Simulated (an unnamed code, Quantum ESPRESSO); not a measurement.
# Gate doping of 2H-WOS, 2 layers, AB stacking, part 2 of 9

Aim: where the induced charge goes and how the bands change when 2H-WOS, 2 layers, AB stacking is doped by a gate.

Quantum ESPRESSO 7.5; plane-wave DFT, PBEsol, GBRV ultrasoft pseudopotentials; geometry by the unnamed code with PAW datasets.

So far: Set-up; Relaxation with the unnamed code.

**3. Self-consistent run: neutral sheet, no gate**

The neutral sheet is the reference for densities and bands.

Level of this step: plane-wave DFT, PBEsol, GBRV ultrasoft pseudopotentials (Quantum ESPRESSO 7.5).

The input, g0.in:

```
&control
  prefix = 'g0'
  outdir = './out'
  pseudo_dir = './pseudo'
  calculation = 'scf'
  tprnfor = .true.
  tefield = .true.
  dipfield = .true.
/
&system
  ibrav = 0
  nat = 6
  ntyp = 3
  ecutwfc = 40
  ecutrho = 200
  occupations = 'smearing'
  smearing = 'fd'
  degauss = 0.004
  edir = 3
  emaxpos = 0.173041
  eopreg = 0.01
  eamp = 0.0
  nbnd = 32
/
&electrons
  conv_thr = 1e-07
  mixing_beta = 0.4
  electron_maxstep = 120
  mixing_mode = 'local-TF'
/
ATOMIC_SPECIES
  S   32.0600  s_pbesol_v1.4.uspp.F.UPF
  W   183.8400  w_pbesol_v1.2.uspp.F.UPF
  O   15.9990  o_pbesol_v1.2.uspp.F.UPF
CELL_PARAMETERS angstrom
  2.98865459685019 0.00000000000000 -0.00000000000000
  -1.49432729842510 2.58825080400941 0.00000000000000
  -0.00000000000000 0.00000000000000 31.34440771600000
ATOMIC_POSITIONS crystal
  S   0.333333333333 0.666666666667 0.366239957312
  W   -0.000000000000 -0.000000000000 0.418428826952
  O   0.333333333333 0.666666666667 0.455704283434
  S   0.666666666667 0.333333333333 0.545751728520
  W   0.333333333333 0.666666666667 0.597887905060
  O   0.666666666667 0.333333333333 0.635197217023
K_POINTS automatic
  12 12 1 0 0 0
```

Started as:

```sh
OMP_NUM_THREADS=1 mpirun -n 4 pw.x -nk 4 -in g0.in > g0.out
```

What it wrote:

```text
Program PWSCF v.7.5 starts
[citation notice left out]

     Parallel version (MPI & OpenMP), running on       4 processor cores
     Number of MPI processes:                 4
     Threads/MPI process:                     1

     MPI processes distributed on     1 nodes
[...]
Current dimensions of program PWSCF are:
     Max number of different atomic species (ntypx) = 10
     Max number of k-points (npk) =  40000
     Max angular momentum in pseudopotentials (lmaxx) =  4
     Presently no symmetry can be used with electric field

     K-points division:     npool     =       4
     Subspace diagonalization in iterative solution of the eigenvalue problem:
     a serial algorithm will be used

     G-vector sticks info
     --------------------
     sticks:   dense  smooth     PW     G-vecs:    dense   smooth      PW
     Sum         439     349    121                78165    55883   11445

     Using Slab Decomposition

     bravais-lattice index     =            0
     lattice parameter (alat)  =       5.6477  a.u.
     unit-cell volume          =    1636.2089 (a.u.)^3
     number of atoms/cell      =            6
     number of atomic types    =            3
     number of electrons       =        52.00
     number of Kohn-Sham states=           32
     kinetic-energy cutoff     =      40.0000  Ry
     charge density cutoff     =     200.0000  Ry
     scf convergence threshold =      1.0E-07
     mixing beta               =       0.4000
     number of iterations used =            8  local-TF  mixing
     Exchange-correlation= SLA  PW   PSX  PSC
                           (   1   4  10   8   0   0   0)

     celldm(1)=   5.647739  celldm(2)=   0.000000  celldm(3)=   0.000000
     celldm(4)=   0.000000  celldm(5)=   0.000000  celldm(6)=   0.000000

     crystal axes: (cart. coord. in units of alat)
               a(1) = (   1.000000   0.000000  -0.000000 )
               a(2) = (  -0.500000   0.866025   0.000000 )
               a(3) = (  -0.000000   0.000000  10.487799 )

     reciprocal axes: (cart. coord. in units 2 pi/alat)
               b(1) = (  1.000000  0.577350  0.000000 )
               b(2) = ( -0.000000  1.154701 -0.000000 )
               b(3) = (  0.000000  0.000000  0.095349 )

     PseudoPot. # 1 for S  read from file:
     ./pseudo/s_pbesol_v1.4.uspp.F.UPF
     Pseudo is Ultrasoft + core correction, Zval =  6.0
     Generated by new atomic code, or converted to UPF format
     Using radial grid of  907 points,  6 beta functions with:
                l(1) =   0
                l(2) =   0
                l(3) =   1
                l(4) =   1
                l(5) =   2
                l(6) =   2
     Q(r) pseudized with  8 coefficients,  rinner =    1.300   1.300   1.300
                                                       1.300   1.300

     PseudoPot. # 2 for W  read from file:
     ./pseudo/w_pbesol_v1.2.uspp.F.UPF
     Pseudo is Ultrasoft + core correction, Zval = 14.0
     Generated by new atomic code, or converted to UPF format
     Using radial grid of  923 points,  8 beta functions with:
                l(1) =   0
                l(2) =   0
                l(3) =   0
                l(4) =   1
                l(5) =   1
                l(6) =   2
                l(7) =   2
                l(8) =   3
     Q(r) pseudized with  6 coefficients,  rinner =    1.350   1.350   1.350
                                                       1.350   1.350   1.350
                                                       1.350

     PseudoPot. # 3 for O  read from file:
     ./pseudo/o_pbesol_v1.2.uspp.F.UPF
     Pseudo is Ultrasoft + core correction, Zval =  6.0
     Generated by new atomic code, or converted to UPF format
     Using radial grid of  737 points,  5 beta functions with:
                l(1) =   0
                l(2) =   0
                l(3) =   1
                l(4) =   1
                l(5) =   2
     Q(r) pseudized with  8 coefficients,  rinner =    0.900   0.900   0.900
                                                       0.900   0.900

     atomic species   valence    mass     pseudopotential
     S                 6.00    32.06000     S ( 1.00)
     W                14.00   183.84000     W ( 1.00)
     O                 6.00    15.99900     O ( 1.00)

     No symmetry found

   Cartesian axes

     site n.     atom                  positions (alat units)
         1        S      tau(   1) = (  -0.0000000   0.5773503   3.8410509  )
         2        W      tau(   2) = (   0.0000000   0.0000000   4.3883973  )
         3        O      tau(   3) = (  -0.0000000   0.5773503   4.7793348  )
         4        S      tau(   4) = (   0.5000000   0.2886751   5.7237343  )
         5        W      tau(   5) = (  -0.0000000   0.5773503   6.2705280  )
         6        O      tau(   6) = (   0.5000000   0.2886751   6.6618205  )

     number of k points=    74  Fermi-Dirac smearing, width (Ry)=  0.0040
                       cart. coord. in units 2pi/alat
        k(    1) = (   0.0000000   0.0000000   0.0000000), wk =   0.0138889
        k(    2) = (   0.0000000   0.0962250   0.0000000), wk =   0.0277778
        k(    3) = (   0.0000000   0.1924501   0.0000000), wk =   0.0277778
        k(    4) = (   0.0000000   0.2886751   0.0000000), wk =   0.0277778
        k(    5) = (   0.0000000   0.3849002   0.0000000), wk =   0.0277778
        k(    6) = (   0.0000000   0.4811252   0.0000000), wk =   0.0277778
        k(    7) = (   0.0000000  -0.5773503   0.0000000), wk =   0.0138889
        k(    8) = (   0.0833333   0.0481125   0.0000000), wk =   0.0277778
        k(    9) = (   0.0833333   0.1443376   0.0000000), wk =   0.0277778
        k(   10) = (   0.0833333   0.2405626   0.0000000), wk =   0.0277778
[...]
k(   74) = (  -0.5000000  -0.8660254   0.0000000), wk =   0.0138889

     Dense  grid:    78165 G-vectors     FFT dimensions: (  25,  25, 270)

     Smooth grid:    55883 G-vectors     FFT dimensions: (  24,  24, 240)

     Initial potential from superposition of free atoms

     starting charge      51.7993, renormalised to      52.0000

     negative rho (up, down):  1.278E-01 0.000E+00

     Adding external electric field

     Computed dipole along edir(3) :
        Dipole                0.0407 Ry au,          0.1035 Debye
        Dipole field          0.0003 Ry au,

        Potential amp.       -0.0367 Ry
        Total length         58.6400 bohr

[...]
total energy              =    -430.85870791 Ry
     estimated scf accuracy    <       0.00033548 Ry

     iteration # 14     ecut=    40.00 Ry     beta= 0.40
[...]
negative rho (up, down):  1.338E-01 0.000E+00

[...]
Dipole               -0.2578 Ry au,         -0.6553 Debye
[...]
total energy              =    -430.85875592 Ry
     estimated scf accuracy    <       0.00029388 Ry

[...]
iteration # 18     ecut=    40.00 Ry     beta= 0.40
[...]
negative rho (up, down):  1.341E-01 0.000E+00

[...]
Dipole               -0.2491 Ry au,         -0.6330 Debye
[...]
total energy              =    -430.85872816 Ry
     estimated scf accuracy    <       0.00000724 Ry

     iteration # 19     ecut=    40.00 Ry     beta= 0.40
[...]
negative rho (up, down):  1.342E-01 0.000E+00

[...]
Dipole               -0.2474 Ry au,         -0.6289 Debye
[...]
total energy              =    -430.85872850 Ry
     estimated scf accuracy    <       0.00000251 Ry

     iteration # 20     ecut=    40.00 Ry     beta= 0.40
[...]
negative rho (up, down):  1.342E-01 0.000E+00

[...]
Dipole               -0.2468 Ry au,         -0.6274 Debye
[...]
total energy              =    -430.85872859 Ry
     estimated scf accuracy    <       0.00000104 Ry

     iteration # 21     ecut=    40.00 Ry     beta= 0.40
[...]
negative rho (up, down):  1.341E-01 0.000E+00

[...]
Dipole               -0.2474 Ry au,         -0.6289 Debye
[...]
total energy              =    -430.85872852 Ry
     estimated scf accuracy    <       0.00000146 Ry

     iteration # 22     ecut=    40.00 Ry     beta= 0.40
[...]
negative rho (up, down):  1.341E-01 0.000E+00

[...]
Dipole               -0.2477 Ry au,         -0.6295 Debye
[...]
total energy              =    -430.85872848 Ry
     estimated scf accuracy    <       0.00000049 Ry

     iteration # 23     ecut=    40.00 Ry     beta= 0.40
[...]
negative rho (up, down):  1.341E-01 0.000E+00

[...]
Dipole               -0.2477 Ry au,         -0.6296 Debye
[...]
total energy              =    -430.85872850 Ry
     estimated scf accuracy    <       0.00000016 Ry

     iteration # 24     ecut=    40.00 Ry     beta= 0.40
[...]
negative rho (up, down):  1.341E-01 0.000E+00

[...]
Dipole               -0.2477 Ry au,         -0.6296 Debye
[...]
total energy              =    -430.85872849 Ry
     estimated scf accuracy    <       0.00000016 Ry

     iteration # 25     ecut=    40.00 Ry     beta= 0.40
[...]
negative rho (up, down):  1.340E-01 0.000E+00

[...]
Dipole               -0.2486 Ry au,         -0.6320 Debye
[...]
End of self-consistent calculation

          k = 0.0000 0.0000 0.0000 (  6995 PWs)   bands (ev):

   -75.3625 -73.9419 -39.6791 -39.2998 -39.2998 -38.2582 -37.8771 -37.8771
   -19.9922 -18.5154 -15.6447 -14.2162  -8.0708  -6.5594  -5.7437  -5.7437
    -4.2841  -4.2841  -4.1660  -2.6979  -2.6979  -2.5101  -1.2736  -1.2736
    -0.4569   0.9579   1.8363   1.8363   2.4237   2.4237   3.2734   3.2734

          k = 0.0000 0.0962 0.0000 (  7012 PWs)   bands (ev):

   -75.3598 -73.9392 -39.6706 -39.3455 -39.3098 -38.2497 -37.9228 -37.8871
   -19.9372 -18.4603 -15.5660 -14.1382  -7.9272  -6.4335  -5.9393  -5.6781
    -4.4951  -4.2170  -4.1258  -2.9629  -2.8082  -2.5078  -1.5261  -1.3850
    -0.6017   0.7882   1.7677   1.8492   2.2187   2.5634   3.1711   3.2872

          k = 0.0000 0.1925 0.0000 (  7024 PWs)   bands (ev):

   -75.3523 -73.9317 -39.6475 -39.4680 -39.3370 -38.2266 -38.0452 -37.9143
   -19.7970 -18.3201 -15.3285 -13.9026  -7.5640  -6.4155  -6.0091  -5.5418
    -4.8958  -4.4010  -4.0774  -3.3473  -3.0096  -2.8700  -1.8398  -1.5887
    -1.0939   0.3114   1.5476   1.8187   2.1390   2.9863   3.0546   3.2587

          k = 0.0000 0.2887 0.0000 (  7000 PWs)   bands (ev):

   -75.3421 -73.9215 -39.6384 -39.6084 -39.3738 -38.2156 -38.1873 -37.9511
   -19.6301 -18.1536 -14.9404 -13.5165  -7.3681  -6.5050  -5.8792  -5.4777
    -5.2259  -4.9417  -4.0113  -3.7413  -3.4189  -3.0802  -2.0087  -1.6821
    -1.6589  -0.3084   1.4331   1.8435   2.3917   3.0536   3.2767   3.8995

          k = 0.0000 0.3849 0.0000 (  6996 PWs)   bands (ev):

   -75.3319 -73.9113 -39.7927 -39.5812 -39.4104 -38.3695 -38.1605 -37.9877
   -19.4912 -18.0157 -14.4538 -13.0312  -7.6462  -6.3654  -6.2124  -5.7885
    -5.5462  -4.8918  -4.3056  -4.0815  -3.5354  -2.9782  -2.2647  -1.8950
    -1.5517  -0.6637   1.5862   2.0502   2.7142   3.2373   3.4804   4.2937

          k = 0.0000 0.4811 0.0000 (  7000 PWs)   bands (ev):

   -75.3244 -73.9038 -39.9071 -39.5575 -39.4370 -38.4839 -38.1368 -38.0142
   -19.4068 -17.9322 -14.0060 -12.5838  -7.9985  -6.7377  -6.5661  -5.8461
    -5.6531  -5.2523  -4.3504  -4.1906  -3.5737  -2.8489  -2.2425  -1.8880
    -1.4168  -0.5793   1.8584   2.3860   2.9795   3.4204   3.8126   4.5152

[...]
the Fermi energy is     1.0023 ev

!    total energy              =    -430.85872846 Ry
     estimated scf accuracy    <       0.00000006 Ry
     smearing contrib. (-TS)   =      -0.00015714 Ry
     internal energy E=F+TS    =    -430.85857132 Ry

     The total energy is F=E-TS. E is the sum of the following terms:
     one-electron contribution =   -5573.31589027 Ry
     hartree contribution      =    2788.84739193 Ry
     xc contribution           =    -113.18925895 Ry
     ewald contribution        =    2466.79871117 Ry
     electric field correction =       0.00047480 Ry

     convergence has been achieved in  25 iterations

     negative rho (up, down):  1.340E-01 0.000E+00

     Forces acting on atoms (cartesian axes, Ry/au):

     atom    1 type  1   force =     0.00000012    0.00000010    0.00974632
     atom    2 type  2   force =    -0.00000007    0.00000010   -0.00354574
     atom    3 type  3   force =     0.00000003   -0.00000014   -0.00924676
     atom    4 type  1   force =     0.00000019    0.00000008    0.01110781
     atom    5 type  2   force =    -0.00000019   -0.00000020    0.00244599
     atom    6 type  3   force =    -0.00000009    0.00000006   -0.01050761

     Total force =     0.020805     Total SCF correction =     0.000758

[...]
=------------------------------------------------------------------------------=
   JOB DONE.
=------------------------------------------------------------------------------=
[key lines of the parts left out:]
Dipole field         -0.0019 Ry au,
```

Numbers from this step:

| Property | Result |
| --- | --- |
| free energy | -5862.1316 eV |
| energy at zero smearing | -5862.1306 eV |
| Fermi energy | 1.002 eV |
| dipole along the normal | -0.1316 e·Å |
| valence top, on the run's zero | 0.9579 eV |
| conduction bottom, on the run's zero | 1.095 eV |
| gap by band count | 0.1367 eV |

The run needed 25 iterations to bring the estimated error under 1e-07 Ry.

**4. Density by pp.x**

plot_num = 0 writes the valence density.

The input, g0.rho.in:

```
&inputpp
  prefix = 'g0'
  outdir = './out'
  filplot = 'g0.rho.dat'
  plot_num = 0
/
```

Started as:

```sh
OMP_NUM_THREADS=1 mpirun -n 4 pp.x -in g0.rho.in > g0.rho.out
```

What it wrote:

```text
[banner, memory and clock lines left out]
Program POST-PROC v.7.5 starts

          URL

     ./out/g0.save/

     IMPORTANT: XC functional enforced from input :
     Exchange-correlation= PBESOL
                           (   1   4  10   8   0   0   0)
     Any further DFT definition will be discarded
     Please, verify this is what you really want

     negative rho (up, down):  1.340E-01 0.000E+00

     Adding external electric field

     Computed dipole along edir(3) :
        Dipole               -0.2486 Ry au,         -0.6320 Debye
        Dipole field         -0.0019 Ry au,

        Potential amp.        0.2240 Ry
        Total length         58.6400 bohr

     Calling punch_plot, plot_num =   0
     Writing data to file  g0.rho.dat
     Message from routine chdens:
     namelist plot not found or invalid, exiting
```

Read from the output:

- electrons by integration: 52.00 e

The valence density, planar mean oscillates, so the rows of the table below give means over windows of 0.93 Å about each position, cut where the curve ends. Its maxima inside the range that stand out by 2 % of the span (Å: e/Å³): 12.89: 1.31, 13.35: 1.33, 14.28: 0.955, 18.57: 1.31, 18.92: 1.32, 19.85: 0.960. Its minima: 13.12: 1.28, 13.81: 0.823, 15.56: 0.0423, 18.69: 1.28, 19.50: 0.818.

Mean over planes. The valence density, planar mean by z; means over each step:

```
z (Å)  valence density, planar mean (e/Å³)
 7.90                               5.8e-5
 8.83                              0.00101
 9.76                               0.0202
10.69                                0.245
11.62                                0.512
12.55                                0.897
13.48                                 1.13
14.41                                0.743
15.34                               0.0879
16.27                                0.227
17.20                                0.506
18.13                                0.861
19.06                                 1.15
19.99                                0.769
20.92                               0.0837
21.85                              0.00227
22.79                               8.0e-5
```

Valence density in the ca plane at fractional y = 0.667, with atoms of S and O and W within 0.2 Å of it. It is the smooth field of the valence electrons, not physical close to the nuclei.

Ten steps, logarithmic in the rise over the least value, from '0' (0.0 e/Å³) to '9' (6.1 e/Å³), each cell a mean:
```
00000000000001233345664321101245554444444310
00000000000001233345664321101245554444444310
00000000000012345544554443211234444565443210
00000000000013566654445776311123445898642100
00000000000024655564347998521112347979852100
00000000000024655564347998521112347969852100
00000000000013566654446786411123346898642100
00000000000012345544554543211234444565443210
```
Columns run along c (16.0 Å, from fractional 0.18 to 0.69 of the cell), rows up along a (3.0 Å). Atoms in or near the plane, at fractional coordinates: S at (0.37, 0.33), O at (0.46, 0.33), W at (0.60, 0.33).

**5. Electrostatic potential**

The neutral sheet's potential is written as the reference.

The input, g0.pot.in:

```
&inputpp
  prefix = 'g0'
  outdir = './out'
  filplot = 'g0.pot.dat'
  plot_num = 11
/
```

Started as:

```sh
OMP_NUM_THREADS=1 mpirun -n 4 pp.x -in g0.pot.in > g0.pot.out
```

(Part 2 of 9 ends here.)

[Logs are printed without paths, hosts, clocks, repeated set-up lines and the standing remarks that a program may print on its own settings, such as how far it seeks lower states.]

[Hosts, paths, dates, database ids (printed as entryN), source tags and the programs' standing remarks are cut or masked in the printed files.]

[Maps of the electrostatic potential energy from the unnamed code leave out the sawtooth potential of an applied field or a dipole correction, so their vacuum need not be flat; planar profiles and work functions include it.]
